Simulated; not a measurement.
# InTe monolayer: modes against uniaxial strain along the armchair direction, normal to a, with the width clamped, part 3 of 3

Wanted: the shifts of the zone-centre modes of InTe monolayer with strain.

DFT PBE, scalar-relativistic, plane waves, PAW; PAW set soft_1.

So far, highest optical mode at the zone centre (no LO-TO term) (cm⁻¹): step 4 (zone-centre response at rest) 194; step 6 (strain 5 %) 187.

**7. A member of the series: uniaxial strain of -3 % along the armchair direction, normal to a, with the width clamped (continued)**

The steps of the relaxation:

```csv
step,energy less that of the first step (eV),largest force component (eV/Å)
1,0.0000,0.0698
2,0.0001,0.0894
3,-0.0012,0.0047
4,-0.0012,0.0013
5,-0.0012,0.0000
```

Relaxation step 2 was tried and not accepted.

Forces are held to the 4 operations that the run works with; a distortion that breaks them can't arise in this run.

The atoms that moved most (Å):

```csv
atom,dx,dy,dz,length
Te3,0.000,0.005,0.011,0.012
Te4,0.000,0.005,-0.011,0.012
In1,0.000,-0.005,-0.001,0.005
In2,0.000,-0.005,0.001,0.005
```

Final coordinates:

```xyz
4
Lattice="4.3832 0.0000 0.0000 -2.1916 3.6821 0.0000 0.0000 0.0000 34.5000" Properties=species:S:1:pos:R:3
In    0.0000    2.4406   12.4089
In    0.0000    2.4406    9.5911
Te    2.1916    1.2415   13.8268
Te    2.1916    1.2415    8.1732
```

This step gave:

- gap on the k-mesh: 1.568 eV
- area per atom: 4.035 Å²

The largest force component left is 0.022 meV/Å.

**8. Modes of this member: uniaxial strain of -3 % along the armchair direction, normal to a, with the width clamped**

The zone-centre modes follow for uniaxial strain of -3 % along the armchair direction, normal to a, with the width clamped.

Contents of input.yaml:

```yaml
crystal:
  lattice:
    - [4.383239342, 0.0, 0.0]
    - [-2.191619671, 3.6821167225, 0.0]
    - [0.0, 0.0, 34.500008]
  atoms:
    - { symbol: In, position: [0.3314103358, 0.6628206716, 0.3596773095] }
    - { symbol: In, position: [0.3314103358, 0.6628206716, 0.278003702] }
    - { symbol: Te, position: [0.6685896642, 0.3371793284, 0.4007754497] }
    - { symbol: Te, position: [0.6685896642, 0.3371793284, 0.2369055618] }
  periodic: [true, true, false]
kpoints:
  mp_grid: { grid: [9, 9, 1] }
hamiltonian:
  xc: pbe
  pseudopotentials: { kind: paw, paw: { folder: soft_1 } }
scf:
  occupations: { method: fixed }
output:
  eigenvalues: true
phonons:
  method: dfpt
```

Launch:

```
> dft run input.yaml --threads 4 --pin off --max-ram 16384MiB --backend cpu --events-out ev --progress --plain --runs-dir out
```

Numbers of over 12 decimals in the logs are rounded to 6 here.

Log:

```text
[...]
Crystal: 4 atoms, lattice volume = 556.816 Å³
Basis set: ecut = 420 eV, 10881 PW (Γ), exchange–correlation on 60×60×480 points (8 copies of the dense FFT grid, shifted against one another)
Bands: 35, of which v1, the nominal top of the filled ones, is band 29 counted from 1 (28 counted from 0)
Symmetry: 4 space group operations
[...]
k-point 24: bands = [... 25 lower, -7.5230, -7.2369, -6.8284, -6.0262, -2.9432, -2.6004, -1.8522, -0.5834, ... 2 higher]
  ° read free of the cell's end (the report's vacuum.weakly_bound_levels)
[...]
ASR residual: 1.401e-4 → 0.000e0 eV/Å²; symmetrization residual: 5.956e-5 eV/Å²
[...]
ASR residual per site (eV/Å²): 5.20e-5 6.57e-5 1.36e-4 1.40e-4
[...]
[key lines of the parts left out:]
SCF converged after 11 iterations
Free energy (F): -25157.278578 eV
Fermi energy:    -5.469225 eV
```

It took 2.1 min on 4 threads of Intel Xeon Platinum 8488C (Sapphire Rapids), shared host; peak memory 2.2 GiB; 7.7 min of CPU time.

This step gave:

```
sum-rule residual before enforcement                    : 1.40e-4 eV/Å²
highest optical mode at the zone centre (no LO-TO term) : 198.2 cm⁻¹
lowest optical zone-centre mode                         : 30.9 cm⁻¹
```

Without the LO-TO term. Patterns of degenerate modes are one choice out of their space. Modes at Γ, with each element's share of the kinetic energy:

```csv
mode,frequency (cm⁻¹),symmetry,In %,Te %
1,0.0,acoustic,47,53
2,0.0,acoustic,47,53
3,0.0,acoustic,47,53
4,30.9,B1,48,52
5,31.6,A2,49,51
6,80.9,A1,16,84
7,132.5,A2,51,49
8,133.5,B1,52,48
9,137.0,B2,53,47
10,137.6,A1,53,47
11,157.7,B1,53,47
12,198.2,A1,84,16
```

The lowest optical mode is real, 30.9 cm⁻¹, and the highest lies at 198.2 cm⁻¹.

For the highest optical mode at the zone centre (no LO-TO term), step 4 gave 194 cm⁻¹; this run, with strain -3 %, gives 198 cm⁻¹ (+2 %).

**9. The series together**

The members are set side by side, also those not shown above.

Energies are extrapolated to zero smearing, and E0 is that at rest; the cell is clamped and the atoms are relaxed. State of the crystal along the series:

```csv
strain (%),E - E0 (meV/atom),gap on mesh (eV)
-3,5.032,1.568
-2,2.205,1.517
-1,0.5434,1.431
0,0,1.345
1,0.5302,1.256
2,2.081,1.168
3,4.606,1.082
4,8.062,0.997
5,12.4,0.9143
```

Optical modes are counted from below at rest and tracked from member to member by their patterns, and modes that stay within 0.3 cm⁻¹ of each other stand once; labels, where given, are those at rest, then, where named, those of the strained cell; the cell is clamped and the atoms are relaxed. Optical modes along the series:

```csv
strain (%),optical mode 1 E'' to A2 single part (cm⁻¹),optical mode 2 E'' single part (cm⁻¹),optical mode 3 A1' to A1 (cm⁻¹),optical mode 4 E'' single part (cm⁻¹),optical mode 5 E'' to A2 single part (cm⁻¹),optical mode 6 E' to A1 single part (cm⁻¹),optical mode 7 E' single part (cm⁻¹),optical mode 8 A2'' (cm⁻¹),optical mode 9 A1' to A1 (cm⁻¹)
-3,31.57,30.9,80.9,133.5,132.5,137.6,137,157.7,198.2
-2,31.48,31.03,80.44,132.6,131.8,136.8,136.3,156,196.8
-1,31.37,31.14,79.97,131.6,131.1,135.9,135.6,154.4,195.4
0,31.24,31.24,79.46,130.5,130.5,134.9,134.9,152.7,194
1,31.1,31.33,78.94,129.2,129.8,133.8,134.2,151,192.6
2,30.95,31.4,78.38,127.7,129.1,132.5,133.4,149.3,191.2
3,30.79,31.47,77.79,126.1,128.5,131.1,132.8,147.6,189.7
4,30.6,31.51,77.17,124.3,127.9,129.6,132.1,145.8,188.2
5,30.41,31.54,76.51,122.5,127.3,128.1,131.4,144.1,186.7
```

Value and slope at zero strain of a cubic (a lower polynomial where under five rows exist) through the rows within 2 % of rest. Slopes at rest:

```csv
mode,frequency (cm⁻¹),shift per percent of strain (cm⁻¹)
optical mode 1 E'' to A2 single part,31.2,-0.14
optical mode 2 E'' single part,31.2,0.1
optical mode 3 A1' to A1,79.5,-0.51
optical mode 4 E'' single part,130.5,-1.23
optical mode 5 E'' to A2 single part,130.5,-0.67
optical mode 6 E' to A1 single part,134.9,-1.07
optical mode 7 E' single part,134.9,-0.71
optical mode 8 A2'',152.7,-1.69
optical mode 9 A1' to A1,194,-1.4
```

**10. Summary of results**

- members: 9
- highest optical mode at the zone centre (no LO-TO term), at rest: 194.0 cm⁻¹
- optical mode 6 E' to A1 single part, shift per percent: -1.07 cm⁻¹
- optical mode 7 E' single part, shift per percent: -0.71 cm⁻¹
- optical mode 8 A2'', shift per percent: -1.69 cm⁻¹
- optical mode 9 A1' to A1, shift per percent: -1.40 cm⁻¹

The strain lowers the symmetry: the level at 134.9 cm⁻¹ splits, into 128.1 and 131.4 cm⁻¹ at +5 %. The fastest shift in the table of slopes is -1.7 cm⁻¹ for each percent (optical mode 8 A2''). The width is clamped, so the contraction across the strain that a free sheet shows is left out. These are harmonic frequencies at zero temperature: anharmonic shifts, linewidths and thermal expansion are left out. Spin-orbit coupling is left out, which can matter for the heavy elements here. The starting cell was built on a prototype and not taken from a measurement. Only the zone centre was solved, so an instability at another wavevector cannot show here. In a sheet the LO-TO splitting vanishes at the zone centre, so no such term is missing here.

[Logs are printed without paths, hosts, clocks, repeated set-up lines and the standing remarks that a program may print on its own settings, such as how far it seeks lower states.]

[Hosts, paths, dates, database ids (printed as entryN), source tags and the programs' standing remarks are cut or masked in the printed files.]
